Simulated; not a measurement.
Entries from a set of simulations; values are calculated unless marked as measured.

```
! title: Lattice dynamics of AgC (built on the sites of a database entry of TlC)
! method: DFT LDA, scalar-relativistic, plane waves, PAW
! program: unnamed code
! settings of one run: cutoff 420 eV, 12×12×16 k-mesh, 4×4×4 q-mesh, Methfessel-Paxton occupations, smearing width 0.15 eV
! cost: 5 runs, 10 min in all on 4 threads of Arm Neoverse V2, shared host (the runs of this entry)
! notes: The structure was built from a prototype and need not be the compound’s stable phase. The program’s warnings: symmetry narrowed by fft grid and vibrations at or below zero. The relaxed cell left the space group of the starting entry, even within 0.1 Å, so it may not be the phase that the entry, or a measurement on it, describes. With no gap, or one that is small against the smearing, the frequencies hang on the k mesh and the smearing, most of all near Kohn anomalies. The phonon runs are without spin polarisation, although the cell has an odd electron count. The starting cell was built on a prototype and not taken from a measurement, so the phase need not exist. [rest of the remark cut]
! space group after relaxation (within 0.01 Å): P4/mmm
! volume per atom: 12.3 Å³
! electronic character: no gap on this mesh
! highest optical mode at the zone centre (no LO-TO term): 382 cm⁻¹
! lowest optical zone-centre mode: 158 cm⁻¹
! lowest mode on the q mesh (acoustic modes at Γ apart): -631 cm⁻¹
! highest frequency on the path or at a solved wavevector: 521 cm⁻¹
! imaginary modes on the 4×4×4 q mesh: yes
CELL_PARAMETERS angstrom
3.04519 0.00000 0.00000
0.00000 3.04519 0.00000
0.00000 0.00000 2.64546
ATOMIC_POSITIONS crystal
Ag 0.00000 0.00000 0.14500
C 0.50000 0.50000 0.14500
```

[Logs are printed without paths, hosts, clocks, repeated set-up lines and the standing remarks that a program may print on its own settings, such as how far it seeks lower states.]

[Hosts, paths, dates, database ids (printed as entryN), source tags and the programs' standing remarks are cut or masked in the printed files.]
